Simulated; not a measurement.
# The stack of 1T-ZrS2 under 1T-SnS2, shifted by a third of the diagonal between two gates, part 2 of 3

Aim: screening and gap of the neutral stack of 1T-ZrS2 under 1T-SnS2, shifted by a third of the diagonal between oppositely charged gates.

Plane-wave DFT, PBE-D3(BJ), built-in PAW.

So far. Step 2 (Relaxing the slab): The lattice constant a goes from 3.690 to 3.655 Å.

## (3) Gated layer, displacement field 0

The slab is cut off from its images along the normal. Two sheets of opposite charge stand for the gates, so the stack stays neutral in a displacement field; barriers ahead of the sheets keep electrons from leaking to them. The uncharged case sets the zero.

The cell differs from the one that the last finished run ended in (c 39.732 → 46.839 Å).

input.yaml reads:

```yaml
crystal:
  lattice:
    - [3.6554651222, 0.0, 0.0]
    - [-1.8277325611, 3.1657256585, 0.0]
    - [0.0, 0.0, 46.8393828239]
  atoms:
    - { symbol: S, position: [0.6666666667, 0.3333333333, 0.4056415532] }
    - { symbol: Zr, position: [0.0, 0.0, 0.4366828884] }
    - { symbol: S, position: [0.3333333333, 0.6666666667, 0.4676930864] }
    - { symbol: S, position: [0.0, 0.0, 0.5309336498] }
    - { symbol: Sn, position: [0.3333333333, 0.6666666667, 0.5626334598] }
    - { symbol: S, position: [0.6666666667, 0.3333333333, 0.5943584468] }
  periodic: [true, true, false]
  symmetry: { detect: true }
kpoints:
  mp_grid: { grid: [24, 24, 1] }
  band_path:
    path: [[0, 0, 0], [0.5, 0, 0], [0.33333333, 0.33333333, 0], [0, 0, 0]]
    npoints: 16
hamiltonian:
  xc: pbe
  dispersion: d3bj
scf:
  occupations: { method: fermi_dirac, width: 0.02585 }
  convergence: { dr2_threshold: 1.0e-10 }
output:
  forces: true
  eigenvalues: true
  dos: { projected: true, e_range: [-3, 3], de: 0.01 }
  write_potential: true
  write_density: true
  volumetric_format: npy
  elf: true
external_charges:
  - { charge: 0, barrier: 10, axis: 3, height: 31.339, sigma: 0.25 }
  - { charge: 0, barrier: 10, axis: 3, height: 15.5, sigma: 0.25 }
```

On the command line:

```sh
dft run input.yaml --threads 4 --pin off --max-ram 6144MiB --backend cpu --events-out ev --progress --plain --runs-dir out
```

Numbers of over 12 decimals in the logs are rounded to 6 here.

The program printed:

```text
[...]
Crystal: 6 atoms, lattice volume = 542.035 Å³
Basis set: ecut = 420 eV, 10429 PW (Γ), exchange–correlation on 50×50×640 points (8 copies of the dense FFT grid, shifted against one another)
Bands: 31, of which v1, the nominal top of the filled ones, is band 25 counted from 1 (24 counted from 0)
Symmetry: 6 space group operations
[...]
k-points: 61 of 576 (time reversal used)
[...]
SCF iter   1: F=—  HF=-13823.766948 eV  |F-HF|=—  |Δ(HF+E_count)|=         —  Δρ=7.36e-4  dr2=1.05e-2  ethr=1.77e-3  ⟨swp⟩=19.1  Hψ=17176  notcnv=0
[...]
SCF iter  11: F=-13823.767486 eV  HF=-13823.767486 eV  |F-HF|=2.91e-11  |Δ(HF+E_count)|=   5.32e-9  Δρ=9.93e-8  dr2=8.11e-11  ethr=1.00e-12  ⟨swp⟩=21.0  Hψ=19710  notcnv=0
SCF 1 converged in 11 iterations: F = -13823.767486 eV  dr2 = 8.11e-11
[...]
NSCF: frozen V_eff on 49 k-points
SCF converged after 11 iterations
Free energy (F): -13823.767486 eV
[...]
Internal energy: -13823.767486 eV  (E = F + TS)
E sigma→0 (E₀):  -13823.767486 eV
Fermi energy:    -5.926542 eV
[...]
--- Forces (eV/Å), atoms and charges each counted from 1 ---
  atom   1  S      0.00000000     0.00000000     0.00394161
  atom   2  Zr     0.00000000    -0.00000000     0.00029953
  atom   3  S      0.00000000    -0.00000000    -0.00012270
  atom   4  S      0.00000000    -0.00000000    -0.00048381
  atom   5  Sn    -0.00000000     0.00000000    -0.00104145
  atom   6  S      0.00000000     0.00000000    -0.00312867
  external charge   1     0.00000000     0.00000000     0.00440568
  external charge   2     0.00000000     0.00000000    -0.00386915
  max |Σ_I F_I| component, the external charges' with the atoms': 1.03e-6 eV/Å
--- Band table (eV; the first three rows and the last of 61) ---
  k-point 0: bands = [... 21 lower, -6.8105, -6.8105, -6.4434, -6.4434, -4.7482, -4.7482, -4.2158, -3.7181, ... 2 higher]
  k-point 1: bands = [... 21 lower, -6.8484, -6.7859, -6.5737, -6.4995, -4.7196, -4.6789, -4.1396, -3.6857, ... 2 higher]
  k-point 2: bands = [... 21 lower, -6.9137, -6.7798, -6.7568, -6.6338, -4.6804, -4.4997, -3.9665, -3.6012, ... 2 higher]
  k-point 60: bands = [... 21 lower, -8.2591, -8.1123, -7.3908, -7.2876, -4.0664, -4.0030, -3.2651, -3.2207, ... 2 higher]
```

Wall time 1.9 min (4 threads of Arm Neoverse N1, shared host); peak memory 1.4 GiB.

The column dr2 measures how far the density is from self-consistency, as an energy; F and HF (Harris–Foulkes) agree once it is small.

Numbers from this step:

```yaml
gap_on_the_k_mesh: 1.058 eV
gap_along_the_path: 1.058 eV
smallest_direct_gap_along_the_path: 1.590 eV
gap_the_smaller_of_path_and_mesh: 1.058 eV
potential_beyond_the_upper_barrier_and_gate_less_the_barrier_from_the_fermi_level: 5.958 eV
```

Running mean over a fixed 2.8 Å (it still follows the layers) of the planar mean; beyond a gate it holds the 10 eV model barrier. Electron's electrostatic potential energy less the Fermi level against z:

z (Å), electron's electrostatic potential energy less the Fermi level (eV) and a bar from the least value:
```
        4       15.9 ##############################
        6       15.9 ##############################
        8       15.9 ##############################
       10       15.9 ##############################
       12       15.9 ##############################
       14       15.7 ##############################
       16        9.1 #####################
       18        1.6 ############
       20       -8.2 
       22       -3.1 ######
       24        0.6 ###########
       26       -4.2 #####
       28       -1.5 ########
       30        6.0 ##################
       32       13.3 ###########################
       34       16.0 ##############################
       36       16.0 ##############################
       38       16.0 ##############################
       40       16.0 ##############################
       42       16.0 ##############################
```

The density of states has structure finer than the step of the table below, so its rows give means over 0.1 eV, whole bins alone (the curve runs from -3 to 2.53 eV). Peaks (eV: height): -2.92: 15.3, -2.82: 11.9, -2.64: 13.2, -1.72: 10.1, -1.38: 13.8, -1.24: 15.7, -1.05: 10.3.

Table of density of states by energy, zero at the Fermi level of the run, which the smearing sets inside the gap; means over each step:

```csv
energy (eV),density of states (states/eV a cell)
-2.9,9.64
-2.8,7.49
-2.7,6.12
-2.6,9.43
-2.5,4.97
-2.4,4.80
-2.3,2.71
-2.2,2.45
-2.1,2.71
-2.0,2.85
-1.9,3.40
-1.8,5.04
-1.7,7.75
-1.6,8.28
-1.5,8.96
-1.4,6.40
-1.3,5.55
-1.2,9.42
-1.1,7.51
-1.0,6.30
-0.9,4.45
-0.8,4.01
-0.7,2.29
-0.6,0.340
-0.5,0.0454
-0.4,0
-0.3,0
-0.2,0
-0.1,0
0.0,0
0.1,0
0.2,0
0.3,0
0.4,0
0.5,0.0293
0.6,0.885
0.7,1.05
0.8,1.21
0.9,1.81
1.0,2.23
1.1,2.46
1.2,3.26
1.3,3.74
1.4,3.26
1.5,3.65
1.6,3.24
1.7,3.17
1.8,3.02
1.9,4.59
2.0,3.45
2.1,2.18
2.2,4.25
2.3,1.99
2.4,2.36
```

Projected DOS per atom over height of the atomic layer and energy from the Fermi level. Layers: S Zr S S Sn S from below.

Ten even steps from '_' (0.00 states/eV) to '@' (3.02 states/eV), each cell a mean:
```
__++________
__--__......
__--__::::::
__==__......
__**____..__
__++____..__
__--________
__..________
____________
____________
____________
____________
..__..______
::__::--__--
::__::@@__@@
--__--**__**
**..**++__**
--__--::__::
::__....__..
==..::..__..
++--**::..--
**++**--..--
```
Columns: height of the atomic layer (Å) from 19 to 27.8 (not evenly spaced); rows upwards: energy from the Fermi level (eV) from -2.98 to 2.52.

Electronic bands along the path, in eV, zero at the Fermi level of the run, which the smearing sets inside the gap:

```
  point  band 22  band 23  band 24  band 25  band 26  band 27  band 28  band 29
      Γ    -0.88    -0.88    -0.52    -0.52     1.18     1.18     1.71     2.21
halfway    -1.43    -1.38    -0.88    -0.86     0.99     1.82     2.35     2.75
      M    -1.73    -1.46    -1.24    -1.05     0.54     0.87     2.92     3.24
halfway    -2.31    -1.76    -1.51    -1.23     1.25     1.63     2.84     2.92
      K    -2.33    -2.19    -1.46    -1.36     1.86     1.92     2.66     2.71
halfway    -2.04    -1.61    -1.18    -0.90     1.58     1.88     2.12     3.06
      Γ    -0.88    -0.88    -0.52    -0.52     1.18     1.18     1.71     2.21
```

Valence density in the ca plane at fractional y = 0.000, with atoms of Zr and S within 0.2 Å of it. It is the smooth field of the valence electrons, not physical close to the nuclei.

Ten steps, logarithmic in the rise over the least value, from '0' (0.0 e/Å³) to '9' (3.9 e/Å³), each cell a mean:
```
00000000000000000011248999842111246767653211
00000000000000000012346898643211235677643222
00000000000000000123444565444321123555543333
00000000000000000134444333444431112333444444
00000000000000001234554333455432111123345555
00000000000000000234544333445432111223344555
00000000000000000123444444444321113444444444
00000000000000000112345777543221134666543333
00000000000000000012247999742211246777653221
00000000000000000011248999842111246646653211
```
Columns run along c (16.0 Å, from fractional 0.25 to 0.59 of the cell), rows up along a (3.7 Å). Atoms in or near the plane, at fractional coordinates: Zr at (0.44, 0.00), S at (0.53, 0.00).

ELF in the ca plane at fractional y = 0.000, with atoms of Zr and S within 0.2 Å of it. It is the smooth field of the valence electrons, not physical close to the nuclei.

Values, 6 rows by 16 columns, each cell a mean:
```
0.00 0.00 0.00 0.00 0.00 0.00 0.05 0.13 0.63 0.57 0.10 0.15 0.84 0.58 0.48 0.06
0.00 0.00 0.00 0.00 0.00 0.04 0.32 0.51 0.30 0.30 0.52 0.14 0.58 0.73 0.34 0.32
0.00 0.00 0.00 0.00 0.00 0.11 0.58 0.77 0.37 0.47 0.77 0.30 0.09 0.23 0.23 0.53
0.00 0.00 0.00 0.00 0.00 0.09 0.53 0.74 0.30 0.40 0.74 0.26 0.20 0.38 0.24 0.49
0.00 0.00 0.00 0.00 0.00 0.02 0.20 0.36 0.44 0.38 0.36 0.11 0.72 0.80 0.40 0.22
0.00 0.00 0.00 0.00 0.00 0.00 0.03 0.10 0.57 0.56 0.06 0.17 0.83 0.40 0.50 0.04
```
Columns run along c (16.0 Å, from fractional 0.25 to 0.59 of the cell), rows up along a (3.7 Å). Atoms in or near the plane, at fractional coordinates: Zr at (0.44, 0.00), S at (0.53, 0.00).

Electrostatic potential energy in the ca plane at fractional y = 0.000, with atoms of Zr and S within 0.2 Å of it. With pseudopotentials it is smooth inside the atoms' cores, unlike the true potential.

Values in eV, 6 rows by 16 columns, each cell a mean:
```
 10  10  10   9   1   0  -1  -8 -40 -35  -5  -1 -19 -37  -7  -3
 10  10  10   9   1   0  -1  -5 -17 -15  -4  -1  -4 -11  -8  -6
 10  10  10   9   1   0  -2  -6  -5  -6  -6  -1  -1  -4 -13 -10
 10  10  10   9   1   0  -2  -6  -7  -7  -5  -1  -2  -5 -12  -9
 10  10  10   9   1   0  -1  -6 -26 -22  -4  -1  -8 -20  -7  -4
 10  10  10   9   1   0  -1  -9 -42 -37  -6  -1 -22 -38  -8  -3
```
Columns run along c (16.0 Å, from fractional 0.25 to 0.59 of the cell; values clipped at the 3rd and 97th percentile), rows up along a (3.7 Å). Atoms in or near the plane, at fractional coordinates: Zr at (0.44, 0.00), S at (0.53, 0.00).

The gap, the smaller of path and mesh, is 1.058 eV.

## (4) Gated layer, displacement field 0.543 V/nm

input.yaml: that of step 3 with these lines changed.

```diff
@@ -28,3 +28,2 @@
   eigenvalues: true
-  dos: { projected: true, e_range: [-3, 3], de: 0.01 }
   write_potential: true
@@ -32,5 +31,6 @@
   volumetric_format: npy
-  elf: true
 external_charges:
   - { charge: 0, barrier: 10, axis: 3, height: 31.339, sigma: 0.25 }
+  - { charge: -0.003472, axis: 3, height: 32.839, sigma: 0.5 }
   - { charge: 0, barrier: 10, axis: 3, height: 15.5, sigma: 0.25 }
+  - { charge: 0.003472, axis: 3, height: 14.0, sigma: 0.5 }
```

The program printed:

```text
[...]
Crystal: 6 atoms, lattice volume = 542.035 Å³
Basis set: ecut = 420 eV, 10429 PW (Γ), exchange–correlation on 50×50×640 points (8 copies of the dense FFT grid, shifted against one another)
Bands: 31, of which v1, the nominal top of the filled ones, is band 25 counted from 1 (24 counted from 0)
Symmetry: 6 space group operations
[...]
k-points: 61 of 576 (time reversal used)
[...]
SCF iter   1: F=—  HF=-13825.104608 eV  |F-HF|=—  |Δ(HF+E_count)|=         —  Δρ=2.35e-2  dr2=4.62e0  ethr=3.10e-3  ⟨swp⟩=18.3  Hψ=17056  notcnv=0
[...]
SCF iter  15: F=-13823.766447 eV  HF=-13823.766447 eV  |F-HF|=2.91e-11  |Δ(HF+E_count)|=  1.53e-10  Δρ=7.88e-8  dr2=7.51e-11  ethr=1.00e-12  ⟨swp⟩=26.3  Hψ=19293  notcnv=0
SCF 1 converged in 15 iterations: F = -13823.766447 eV  dr2 = 7.51e-11
[...]
WARN: The output density's exchange-correlation potential varies sharply where the density is thin. Do not read a vacuum level from v_tot or v_xc, or from such a field of the output density. On a cell that repeats whose density bears no net charge and no dipole along the vacuum's axis use v_es (v_loc + v_h of the components); under efield.dipole_correction with no amplitude use v_es + v_field, which holds any externa [...]
SCF converged after 15 iterations
Free energy (F): -13823.766447 eV
[...]
Internal energy: -13823.766447 eV  (E = F + TS)
E sigma→0 (E₀):  -13823.766447 eV
Fermi energy:    -5.950206 eV
[...]
--- Forces (eV/Å), atoms and charges each counted from 1 ---
  atom   1  S      0.00000000     0.00000000    -0.00680599
  atom   2  Zr     0.00000000    -0.00000000     0.02092969
  atom   3  S      0.00000000    -0.00000000    -0.01038656
  atom   4  S     -0.00000000    -0.00000000    -0.00862786
  atom   5  Sn     0.00000000     0.00000000     0.01703566
  atom   6  S      0.00000000     0.00000000    -0.01239860
  external charge   1     0.00000000     0.00000000     0.00425738
  external charge   2     0.00000000     0.00000000    -0.00009431
  external charge   3     0.00000000     0.00000000    -0.00400442
  external charge   4     0.00000000     0.00000000     0.00009419
  max |Σ_I F_I| component, the external charges' with the atoms': 8.19e-7 eV/Å
--- Band table (eV; the first three rows and the last of 61) ---
  k-point 0: bands = [... 21 lower, -6.7813, -6.7813, -6.4720, -6.4720, -4.7774, -4.7774, -4.1986, -3.7352, ... 2 higher]
  k-point 1: bands = [... 21 lower, -6.8340, -6.7575, -6.6019, -6.5276, -4.7487, -4.7081, -4.1243, -3.7011, ... 2 higher]
  k-point 2: bands = [... 21 lower, -6.9371, -6.7907, -6.7393, -6.6510, -4.7094, -4.5289, -3.9553, -3.6127, ... 2 higher]
  k-point 60: bands = [... 21 lower, -8.2950, -8.1347, -7.3583, -7.2687, -4.0406, -4.0321, -3.2949, -3.2461, ... 2 higher]
```

Run time: 2 min. Hardware: 4 threads; peak memory 1.3 GiB.

Numbers from this step:

```yaml
gap_on_the_k_mesh: 1.068 eV
gap_along_the_path: 1.068 eV
smallest_direct_gap_along_the_path: 1.544 eV
gap_the_smaller_of_path_and_mesh: 1.068 eV
potential_beyond_the_upper_barrier_and_gate_less_the_barrier_from_the_fermi_level: 6.233 eV
```

Electronic bands along the path, in eV, zero at the Fermi level of the run, which the smearing sets inside the gap:

```csv
point,band 22,band 23,band 24,band 25,band 26,band 27,band 28,band 29
Γ,-0.83,-0.83,-0.52,-0.52,1.17,1.17,1.75,2.21
halfway,-1.39,-1.38,-0.88,-0.81,0.99,1.87,2.35,2.75
M,-1.73,-1.47,-1.19,-1.00,0.55,0.91,2.92,3.23
halfway,-2.32,-1.77,-1.46,-1.18,1.25,1.67,2.84,2.92
K,-2.34,-2.18,-1.41,-1.32,1.91,1.92,2.66,2.70
halfway,-2.00,-1.55,-1.15,-0.88,1.58,1.87,2.18,3.05
Γ,-0.83,-0.83,-0.52,-0.52,1.17,1.17,1.75,2.21
```

The gap, the smaller of path and mesh, is 1.068 eV.

## (5) Gated layer, displacement field 1.09 V/nm

input.yaml: that of step 4 with these lines changed.

```diff
@@ -33,4 +33,4 @@
   - { charge: 0, barrier: 10, axis: 3, height: 31.339, sigma: 0.25 }
-  - { charge: -0.003472, axis: 3, height: 32.839, sigma: 0.5 }
+  - { charge: -0.006943, axis: 3, height: 32.839, sigma: 0.5 }
   - { charge: 0, barrier: 10, axis: 3, height: 15.5, sigma: 0.25 }
-  - { charge: 0.003472, axis: 3, height: 14.0, sigma: 0.5 }
+  - { charge: 0.006943, axis: 3, height: 14.0, sigma: 0.5 }
```

The program printed:

```text
[...]
Crystal: 6 atoms, lattice volume = 542.035 Å³
Basis set: ecut = 420 eV, 10429 PW (Γ), exchange–correlation on 50×50×640 points (8 copies of the dense FFT grid, shifted against one another)
Bands: 31, of which v1, the nominal top of the filled ones, is band 25 counted from 1 (24 counted from 0)
Symmetry: 6 space group operations
[...]
k-points: 61 of 576 (time reversal used)
[...]
--- Band table (eV; the first three rows and the last of 61) ---
  k-point 0: bands = [... 21 lower, -6.7525, -6.7525, -6.5007, -6.5007, -4.8069, -4.8069, -4.1842, -3.7501, ... 2 higher]
  k-point 1: bands = [... 21 lower, -6.8138, -6.7299, -6.6299, -6.5552, -4.7781, -4.7376, -4.1124, -3.7138, ... 2 higher]
  k-point 2: bands = [... 21 lower, -6.9578, -6.7998, -6.7381, -6.6524, -4.7387, -4.5584, -3.9489, -3.6201, ... 2 higher]
  k-point 60: bands = [... 21 lower, -8.3312, -8.1581, -7.3261, -7.2493, -4.0615, -4.0155, -3.3250, -3.2712, ... 2 higher]
[key lines of the parts left out:]
SCF converged after 15 iterations
Free energy (F): -13823.763766 eV
Fermi energy:    -5.974808 eV
```

Elapsed: 2.1 min, on 4 threads; peak memory 1.3 GiB; 7.8 min of CPU time.

The gap, the smaller of path and mesh, is 1.076 eV.

## (6) Gated layer, displacement field 2.17 V/nm

input.yaml: that of step 5 with these lines changed.

```diff
@@ -28,2 +28,3 @@
   eigenvalues: true
+  dos: { projected: true, e_range: [-3, 3], de: 0.01 }
   write_potential: true
@@ -31,6 +32,7 @@
   volumetric_format: npy
+  elf: true
 external_charges:
   - { charge: 0, barrier: 10, axis: 3, height: 31.339, sigma: 0.25 }
-  - { charge: -0.006943, axis: 3, height: 32.839, sigma: 0.5 }
+  - { charge: -0.013887, axis: 3, height: 32.839, sigma: 0.5 }
   - { charge: 0, barrier: 10, axis: 3, height: 15.5, sigma: 0.25 }
-  - { charge: 0.006943, axis: 3, height: 14.0, sigma: 0.5 }
+  - { charge: 0.013887, axis: 3, height: 14.0, sigma: 0.5 }
```

The program printed:

```text
[...]
Crystal: 6 atoms, lattice volume = 542.035 Å³
Basis set: ecut = 420 eV, 10429 PW (Γ), exchange–correlation on 50×50×640 points (8 copies of the dense FFT grid, shifted against one another)
Bands: 31, of which v1, the nominal top of the filled ones, is band 25 counted from 1 (24 counted from 0)
Symmetry: 6 space group operations
[...]
k-points: 61 of 576 (time reversal used)
[...]
--- Band table (eV; the first three rows and the last of 61) ---
  k-point 0: bands = [... 21 lower, -6.6975, -6.6975, -6.5565, -6.5565, -4.8664, -4.8664, -4.1663, -3.7710, ... 2 higher]
  k-point 1: bands = [... 21 lower, -6.7705, -6.6843, -6.6809, -6.6020, -4.8375, -4.7971, -4.1010, -3.7284, ... 2 higher]
  k-point 2: bands = [... 21 lower, -6.9770, -6.8112, -6.7784, -6.6137, -4.7980, -4.6180, -3.9523, -3.6202, ... 2 higher]
  k-point 60: bands = [... 21 lower, -8.3812, -8.2071, -7.2625, -7.2094, -4.1209, -3.9682, -3.3858, -3.3203, ... 2 higher]
[key lines of the parts left out:]
SCF converged after 16 iterations
Free energy (F): -13823.753475 eV
Fermi energy:    -6.014903 eV
```

Elapsed: 2.2 min, on 4 threads; peak memory 1.3 GiB.

The gap, the smaller of path and mesh, is 1.084 eV.

## (7) Gated layer, displacement field 4.34 V/nm

input.yaml: that of step 6 with these lines changed.

```diff
@@ -35,4 +35,4 @@
   - { charge: 0, barrier: 10, axis: 3, height: 31.339, sigma: 0.25 }
-  - { charge: -0.013887, axis: 3, height: 32.839, sigma: 0.5 }
+  - { charge: -0.027773, axis: 3, height: 32.839, sigma: 0.5 }
   - { charge: 0, barrier: 10, axis: 3, height: 15.5, sigma: 0.25 }
-  - { charge: 0.013887, axis: 3, height: 14.0, sigma: 0.5 }
+  - { charge: 0.027773, axis: 3, height: 14.0, sigma: 0.5 }
```

The program printed:

```text
[...]
Crystal: 6 atoms, lattice volume = 542.035 Å³
Basis set: ecut = 420 eV, 10429 PW (Γ), exchange–correlation on 50×50×640 points (8 copies of the dense FFT grid, shifted against one another)
Bands: 31, of which v1, the nominal top of the filled ones, is band 25 counted from 1 (24 counted from 0)
Symmetry: 6 space group operations
[...]
k-points: 61 of 576 (time reversal used)
[...]
--- Band table (eV; the first three rows and the last of 61) ---
  k-point 0: bands = [... 21 lower, -6.6926, -6.6926, -6.5666, -6.5666, -4.9876, -4.9876, -4.1834, -3.7672, ... 2 higher]
  k-point 1: bands = [... 21 lower, -6.8177, -6.7480, -6.6418, -6.5444, -4.9586, -4.9184, -4.1337, -3.7091, ... 2 higher]
  k-point 2: bands = [... 21 lower, -6.9283, -6.8916, -6.7993, -6.5078, -4.9190, -4.7393, -4.0148, -3.5716, ... 2 higher]
  k-point 60: bands = [... 21 lower, -8.4715, -8.3117, -7.1390, -7.1280, -4.2418, -3.8905, -3.5099, -3.4080, ... 2 higher]
[key lines of the parts left out:]
SCF converged after 17 iterations
Free energy (F): -13823.713196 eV
Fermi energy:    -6.023811 eV
```

Run time: 2.4 min. Hardware: 4 threads; peak memory 1.3 GiB; 8.6 min of CPU time.

The gap, the smaller of path and mesh, is 0.908 eV.

[end of part 2 of 3]

[Logs are printed without paths, hosts, clocks, repeated set-up lines and the standing remarks that a program may print on its own settings, such as how far it seeks lower states.]

[Hosts, paths, dates, database ids (printed as entryN), source tags and the programs' standing remarks are cut or masked in the printed files.]

[Maps of the electrostatic potential energy from the program leave out the sawtooth potential of an applied field or a dipole correction, so their vacuum need not be flat; planar profiles and work functions include it.]
